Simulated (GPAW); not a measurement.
# Settings that the conductance of CO in line between two W chains needs, part 2 of 5

How do the numerical settings move the conductance of CO in line between two W chains?

GPAW 26.7.0; GPAW LCAO, PAW setups; Landauer transmission from Green's functions with principal layers (ASE), zero bias.

So far, transmission at the Fermi level (one spin): step 2 (the reference run) 1.78; step 3 (grid spacing 0.3 Å) 1.79; step 4 (grid spacing 0.26 Å) 1.78.

### Step 6. Grid spacing: h = 0.16

run.py reads:

```python
import json
import numpy as np
from ase import Atoms
from ase.transport.calculators import TransportCalculator
from gpaw import GPAW, FermiDirac
from gpaw.lcao.tools import get_lcao_hamiltonian
from scipy.linalg import eigh

# The junction with lead layers at both ends, along the third cell vector
device = Atoms(
    ['W', 'W', 'W', 'W', 'W', 'W', 'W', 'C', 'O', 'W', 'W', 'W', 'W', 'W', 'W', 'W'],
    positions=[
        [4.50000, 4.50000, 1.12500],
        [4.50000, 4.50000, 3.37500],
        [4.50000, 4.50000, 5.62500],
        [4.50000, 4.50000, 7.87500],
        [4.50000, 4.50000, 10.12500],
        [4.50000, 4.50000, 12.37500],
        [4.50000, 4.50000, 14.62500],
        [4.50000, 4.50000, 16.37290],
        [4.50000, 4.50000, 17.53290],
        [4.50000, 4.50000, 19.17070],
        [4.50000, 4.50000, 21.42070],
        [4.50000, 4.50000, 23.67070],
        [4.50000, 4.50000, 25.92070],
        [4.50000, 4.50000, 28.17070],
        [4.50000, 4.50000, 30.42070],
        [4.50000, 4.50000, 32.67070]],
    cell=[[9.0, 0.0, 0.0], [0.0, 9.0, 0.0], [0.0, 0.0, 33.7957]],
    pbc=True)

# One principal layer of the lead: the first 5 atoms of the device
lead = Atoms(
    ['W', 'W', 'W', 'W', 'W'],
    positions=[
        [4.50000, 4.50000, 1.12500],
        [4.50000, 4.50000, 3.37500],
        [4.50000, 4.50000, 5.62500],
        [4.50000, 4.50000, 7.87500],
        [4.50000, 4.50000, 10.12500]],
    cell=[[9.0, 0.0, 0.0], [0.0, 9.0, 0.0], [0.0, 0.0, 11.25]],
    pbc=True)

settings = dict(mode='lcao', basis='dzp', xc='PBE', h=0.16,
                occupations=FermiDirac(0.1), maxiter=250,
                mixer=dict(beta=0.1, nmaxold=8, weight=100.0),
                convergence=dict(density=0.0001))
energies = np.arange(-2, 2 + 1e-9, 0.05)
eta = 0.0001
n1, n2 = 1, 1
# k and -k transmit alike, so half of the mesh across the current serves
mesh = [(i, j) for i in range(n1) for j in range(n2) if (i, j) <= (-i % n1, -j % n2)]
weights = np.array([1 if (i, j) == (-i % n1, -j % n2) else 2 for i, j in mesh]) / (n1 * n2)


def ground_state(atoms, size, txt):
    atoms.calc = GPAW(kpts={'size': size, 'gamma': True}, symmetry={'tolerance': 1e-3}, txt=txt, **settings)
    atoms.get_potential_energy()
    return atoms.calc.get_fermi_level()


def blocks(atoms, fermi, points, nz, cells):
    """H - E_F S and S between cell 0 and the cells above it, at each point across the current."""
    kz = np.arange(nz) / nz
    calc = atoms.calc.fixed_density(kpts=[(*k, z) for k in points for z in kz], symmetry='off', txt=None)
    H, S = get_lcao_hamiltonian(calc)
    H = (H - fermi * S).reshape(len(H), len(points), nz, *S.shape[1:])
    S = S.reshape(H.shape[1:])
    phases = [np.exp(-2j * np.pi * kz * R) / nz for R in cells]
    return [(np.einsum('skzij,z->ksij', H, p), np.einsum('kzij,z->kij', S, p)) for p in phases]


def pair(a, b):
    return np.block([[a, b], [b.T.conj(), a]])


def count_channels(h, s, cells, nk=240):
    """Half the number of times that the lead's bands cross each energy, unfolded to its shortest repeat."""
    b = len(h) // cells
    bands = []
    for k in (np.arange(nk + 1) + 0.5) / nk:
        hk, sk = h[:b, :b].copy(), s[:b, :b].copy()
        for R in range(1, cells):
            phase, block = np.exp(2j * np.pi * k * R), slice(R * b, (R + 1) * b)
            hk += h[:b, block] * phase + (h[:b, block] * phase).T.conj()
            sk += s[:b, block] * phase + (s[:b, block] * phase).T.conj()
        bands.append(eigh(hk, sk, eigvals_only=True))
    below = np.array(bands)[:, :, None] < energies
    return (below[1:] != below[:-1]).sum((0, 1)) / 2


fermi_lead = ground_state(lead, (1, 1, 10), 'lead.txt')
fermi_device = ground_state(device, (1, 1, 3), 'device.txt')
T, channels, eigen, tail, misfit, shifts = [], [], [], 0.0, 0.0, []
for first in range(0, len(mesh), 434):
    points = [(i / n1, j / n2) for i, j in mesh[first:first + 434]]
    (H0k, S0k), (H1k, S1k), (H2k, _) = blocks(lead, fermi_lead, points, 5, range(3))
    [(Hk, Sk)] = blocks(device, fermi_device, points, 2, [0])
    tail = max(tail, abs(H2k).max())
    for H0, S0, H1, S1, H, S in zip(H0k, S0k, H1k, S1k, Hk, Sk):
        n = len(S0)
        # Shift the lead onto the potential of the device's first layer
        shift = ((H[:, 0, 0] - H0[:, 0, 0]) / S0[0, 0]).real.mean()
        shifts.append(shift)
        misfit = max(misfit, abs(H[:, :n, :n] - H0 - shift * S0).max())
        Tk, Ck, Ek = [], [], []
        for s in range(len(H)):
            t = s % len(H0)  # a lead without moments serves both spins
            h1, s1 = pair(H0[t] + shift * S0, H1[t] + shift * S1), pair(S0, S1)
            leads = dict(h1=h1, s1=s1, energies=energies, eta=eta, eta1=eta, eta2=eta)
            calc = TransportCalculator(h=H[s], s=S, eigenchannels=0, **leads)
            Tk.append(calc.get_transmission())
            Ck.append(count_channels(h1, s1, 10))
        T.append(Tk)
        channels.append(Ck)
        eigen.append(Ek)
T, channels = np.array(T), np.array(channels)
mean, open_channels = np.einsum('kse,k->se', T, weights), np.einsum('kse,k->se', channels, weights)

print(f'basis functions: device {len(S)}, principal layer {n}')
print(f'Fermi level: lead {fermi_lead:.4f} eV, device {fermi_device:.4f} eV; lead shifted by {np.mean(shifts):.4f} eV')
print(f'largest coupling past the next layer {tail:.2e} eV, largest misfit of the first layer {misfit:.3f} eV')
print('  E-E_F (eV)   ' + 'T (one spin)  channels')
for e, t, c in zip(energies, mean.T, open_channels.T):
    print(f'{e:10.3f}  ', *[f'{x:11.4e}' for x in t], *[f'{x:9.4f}' for x in c])

kT = 8.617333e-5 * 200
fine = np.linspace(energies[0], energies[-1], 4001)
both = np.exp(np.interp(fine, energies, np.log(np.maximum(mean.sum(0) * 2 / len(mean), 1e-30))))
fermi = lambda mu: 1 / (1 + np.exp(np.clip((fine - mu) / kT, -200, 200)))
slope = fermi(0) * (1 - fermi(0)) / kT
G = np.trapezoid(both * slope, fine) / 2
seebeck = -np.trapezoid(both * slope * fine, fine) / (2 * G * 200) * 1e6
print(f'conductance at 200 K: {G:.5g} G0 a cell; thermopower {seebeck:.4g} uV/K')
bias = [0.1, 0.2, 0.5, 1.0, 1.5, 2.0]
current = [38.74 * np.trapezoid(both * (fermi(V / 2) - fermi(-V / 2)), fine) for V in bias]
for V, I in zip(bias, current):
    print(f'current from the zero-bias T(E) at {V} V: {I:.5g} uA')
zero = abs(energies).argmin()
json.dump(dict(energies=energies.tolist(), T=mean.tolist(), channels=open_channels.tolist(), G=G, seebeck=seebeck,
               bias=bias, current=current, tail=tail, misfit=misfit, shift=np.mean(shifts), n_device=len(S), n_lead=n,
               fermi=[fermi_lead, fermi_device], energy=device.get_potential_energy(),
               moments=device.get_magnetic_moments().tolist(), mesh=mesh, weights=weights.tolist(),
               T_k=T[:, :, zero].tolist(), eigen=np.array(eigen[0]).tolist()), open('result.json', 'w'))
```

Command:

```console
$ OMP_NUM_THREADS=1 OPENBLAS_NUM_THREADS=2 python run.py
```

The log of the run:

```text
basis functions: device 432, principal layer 145
Fermi level: lead -2.6612 eV, device -2.7000 eV; lead shifted by 0.0103 eV
largest coupling past the next layer 7.88e-06 eV, largest misfit of the first layer 0.104 eV
  E-E_F (eV)   T (one spin)  [channel counts left out]
    -2.000    1.5687e+00
    -1.950    1.5780e+00
    -1.900    1.5871e+00
[...]
1.950    5.2324e-02
     2.000    5.1234e-02
conductance at 200 K: 1.7835 G0 a cell; thermopower 0.1723 uV/K
current from the zero-bias T(E) at 0.1 V: 13.818 uA
current from the zero-bias T(E) at 0.2 V: 27.63 uA
current from the zero-bias T(E) at 0.5 V: 68.985 uA
current from the zero-bias T(E) at 1.0 V: 137.38 uA
current from the zero-bias T(E) at 1.5 V: 204.76 uA
current from the zero-bias T(E) at 2.0 V: 271.01 uA
```

Elapsed: 4.7 min, on 2 threads of Intel Xeon 6975P-C (Granite Rapids), shared host; peak memory 2.6 GiB.

One spin. Table of transmission, zone mean by energy, zero at the Fermi level:

energy (eV), transmission, zone mean and a bar:
```
   -2.000       1.57 ##########################
   -1.800       1.60 ###########################
   -1.600       1.63 ###########################
   -1.400       1.65 ############################
   -1.200       1.68 ############################
   -1.000       1.71 #############################
   -0.800       1.74 #############################
   -0.600       1.76 ##############################
   -0.400       1.78 ##############################
   -0.200       1.79 ##############################
    0.000       1.78 ##############################
    0.200       1.77 ##############################
    0.400       1.74 #############################
    0.600       1.72 #############################
    0.800       1.70 ############################
    1.000       1.69 ############################
    1.200       1.67 ############################
    1.400       1.63 ###########################
    1.600       1.59 ###########################
    1.800       0.06 
    2.000       0.05
```

The conductance equals that of the base run to 0.2 %.

### Step 7. Varying the grid spacing

run.py: that of step 6 with these lines changed.

```diff
@@ -43,3 +43,3 @@
 
-settings = dict(mode='lcao', basis='dzp', xc='PBE', h=0.16,
+settings = dict(mode='lcao', basis='dzp', xc='PBE', h=0.14,
                 occupations=FermiDirac(0.1), maxiter=250,
```

The log of the run:

```text
basis functions: device 432, principal layer 145
Fermi level: lead -2.6613 eV, device -2.7005 eV; lead shifted by 0.0106 eV
largest coupling past the next layer 7.88e-06 eV, largest misfit of the first layer 0.105 eV
  E-E_F (eV)   T (one spin)  [channel counts left out]
    -2.000    1.5688e+00
    -1.950    1.5781e+00
    -1.900    1.5872e+00
[...]
1.950    5.2256e-02
     2.000    5.1165e-02
conductance at 200 K: 1.7831 G0 a cell; thermopower 0.1729 uV/K
current from the zero-bias T(E) at 0.1 V: 13.815 uA
current from the zero-bias T(E) at 0.2 V: 27.624 uA
current from the zero-bias T(E) at 0.5 V: 68.971 uA
current from the zero-bias T(E) at 1.0 V: 137.35 uA
current from the zero-bias T(E) at 1.5 V: 204.72 uA
current from the zero-bias T(E) at 2.0 V: 270.95 uA
```

Run time: 6.8 min. Hardware: 2 threads; peak memory 3.7 GiB.

The conductance equals that of the base run to 0.2 %.

### Step 8. Convergence in the grid spacing

The runs and the base run on one axis.

This step: convergence of the conductance (GPAW 26.7.0).

Conductance against grid spacing:

```csv
grid spacing (Å),conductance (G₀)
0.1400,1.78
0.1600,1.78
0.1800,1.78
0.2200,1.79
0.2600,1.78
0.3000,1.79
```

### Step 9. Width of the vacuum box

The images of the wire across the vacuum must not overlap or polarise each other.

This step: GPAW LCAO, PAW setups; Landauer transmission from Green's functions with principal layers (ASE), zero bias (GPAW 26.7.0).

The cell differs from the one that the last finished run ended in (a 9.000 → 5.000 Å, b 9.000 → 5.000 Å).

run.py: that of step 7 with these lines changed.

```diff
@@ -12,19 +12,19 @@
     positions=[
-        [4.50000, 4.50000, 1.12500],
-        [4.50000, 4.50000, 3.37500],
-        [4.50000, 4.50000, 5.62500],
-        [4.50000, 4.50000, 7.87500],
-        [4.50000, 4.50000, 10.12500],
-        [4.50000, 4.50000, 12.37500],
-        [4.50000, 4.50000, 14.62500],
-        [4.50000, 4.50000, 16.37290],
-        [4.50000, 4.50000, 17.53290],
-        [4.50000, 4.50000, 19.17070],
-        [4.50000, 4.50000, 21.42070],
-        [4.50000, 4.50000, 23.67070],
-        [4.50000, 4.50000, 25.92070],
-        [4.50000, 4.50000, 28.17070],
-        [4.50000, 4.50000, 30.42070],
-        [4.50000, 4.50000, 32.67070]],
-    cell=[[9.0, 0.0, 0.0], [0.0, 9.0, 0.0], [0.0, 0.0, 33.7957]],
+        [2.50000, 2.50000, 1.12500],
+        [2.50000, 2.50000, 3.37500],
+        [2.50000, 2.50000, 5.62500],
+        [2.50000, 2.50000, 7.87500],
+        [2.50000, 2.50000, 10.12500],
+        [2.50000, 2.50000, 12.37500],
+        [2.50000, 2.50000, 14.62500],
+        [2.50000, 2.50000, 16.37290],
+        [2.50000, 2.50000, 17.53290],
+        [2.50000, 2.50000, 19.17070],
+        [2.50000, 2.50000, 21.42070],
+        [2.50000, 2.50000, 23.67070],
+        [2.50000, 2.50000, 25.92070],
+        [2.50000, 2.50000, 28.17070],
+        [2.50000, 2.50000, 30.42070],
+        [2.50000, 2.50000, 32.67070]],
+    cell=[[5.0, 0.0, 0.0], [0.0, 5.0, 0.0], [0.0, 0.0, 33.7957]],
     pbc=True)
@@ -35,11 +35,11 @@
     positions=[
-        [4.50000, 4.50000, 1.12500],
-        [4.50000, 4.50000, 3.37500],
-        [4.50000, 4.50000, 5.62500],
-        [4.50000, 4.50000, 7.87500],
-        [4.50000, 4.50000, 10.12500]],
-    cell=[[9.0, 0.0, 0.0], [0.0, 9.0, 0.0], [0.0, 0.0, 11.25]],
+        [2.50000, 2.50000, 1.12500],
+        [2.50000, 2.50000, 3.37500],
+        [2.50000, 2.50000, 5.62500],
+        [2.50000, 2.50000, 7.87500],
+        [2.50000, 2.50000, 10.12500]],
+    cell=[[5.0, 0.0, 0.0], [0.0, 5.0, 0.0], [0.0, 0.0, 11.25]],
     pbc=True)
 
-settings = dict(mode='lcao', basis='dzp', xc='PBE', h=0.14,
+settings = dict(mode='lcao', basis='dzp', xc='PBE', h=0.18,
                 occupations=FermiDirac(0.1), maxiter=250,
```

The log of the run:

```text
basis functions: device 432, principal layer 145
Fermi level: lead 0.7440 eV, device 0.6019 eV; lead shifted by -0.0080 eV
largest coupling past the next layer 7.89e-06 eV, largest misfit of the first layer 0.102 eV
  E-E_F (eV)   T (one spin)  [channel counts left out]
    -2.000    1.5539e+00
    -1.950    1.5671e+00
    -1.900    1.5798e+00
    -1.850    1.5918e+00
    -1.800    1.6030e+00
    -1.750    1.6132e+00
    -1.700    1.6222e+00
    -1.650    1.6300e+00
    -1.600    1.6367e+00
    -1.550    1.6426e+00
    -1.500    1.6471e+00
    -1.450    1.6508e+00
    -1.400    1.6538e+00
    -1.350    1.6563e+00
    -1.300    1.6586e+00
    -1.250    1.6609e+00
[...]
1.650    1.6017e+00
     1.700    1.5977e+00
     1.750    1.5932e+00
     1.800    1.5883e+00
     1.850    1.5826e+00
     1.900    1.5762e+00
     1.950    1.5689e+00
     2.000    1.5604e+00
conductance at 200 K: 1.8014 G0 a cell; thermopower 0.03236 uV/K
current from the zero-bias T(E) at 0.1 V: 13.955 uA
current from the zero-bias T(E) at 0.2 V: 27.902 uA
current from the zero-bias T(E) at 0.5 V: 69.605 uA
current from the zero-bias T(E) at 1.0 V: 138.19 uA
current from the zero-bias T(E) at 1.5 V: 205.14 uA
current from the zero-bias T(E) at 2.0 V: 270.43 uA
```

Run time: 7.7 min. Hardware: 2 threads; peak memory 1.4 GiB.

This step gave:

| Item | Value |
| --- | --- |
| conductance | 1.801 G₀ |
| largest coupling past the next principal layer | 7.89e-6 eV |
| largest misfit of the first principal layer | 0.1021 eV |
| shift that aligns the lead | -0.007969 eV |
| transmission at the Fermi level (one spin) | 1.802 |

One spin. The transmission, zone mean by energy, zero at the Fermi level:

| energy (eV) | transmission, zone mean |
| --- | --- |
| -2.00 | 1.55 |
| -1.85 | 1.59 |
| -1.70 | 1.62 |
| -1.60 | 1.64 |
| -1.45 | 1.65 |
| -1.30 | 1.66 |
| -1.15 | 1.67 |
| -1.05 | 1.67 |
| -0.90 | 1.69 |
| -0.75 | 1.71 |
| -0.60 | 1.74 |
| -0.50 | 1.76 |
| -0.35 | 1.78 |
| -0.20 | 1.80 |
| -0.05 | 1.80 |
| 0.00 | 1.80 |
| 0.05 | 1.80 |
| 0.20 | 1.79 |
| 0.35 | 1.77 |
| 0.50 | 1.75 |
| 0.60 | 1.73 |
| 0.75 | 1.70 |
| 0.90 | 1.67 |
| 1.05 | 1.65 |
| 1.15 | 1.64 |
| 1.30 | 1.63 |
| 1.45 | 1.62 |
| 1.60 | 1.61 |
| 1.70 | 1.60 |
| 1.85 | 1.58 |
| 2.00 | 1.56 |

Not self-consistent under bias; the bias window is split evenly. Current through one cell, from the zero-bias transmission against bias:

```csv
bias (V),"current through one cell, from the zero-bias transmission (μA)"
0.100,14.0
0.200,27.9
0.500,69.6
1.000,138
1.500,205
2.000,270
```

The conductance, 1.80 G₀, lies 1.0 % above that of the base run.

(Part 2 of 5 ends here.)

[Logs are printed without paths, hosts, clocks, repeated set-up lines and the standing remarks that a program may print on its own settings, such as how far it seeks lower states.]

[Hosts, paths, dates, database ids (printed as entryN), source tags and the programs' standing remarks are cut or masked in the printed files.]
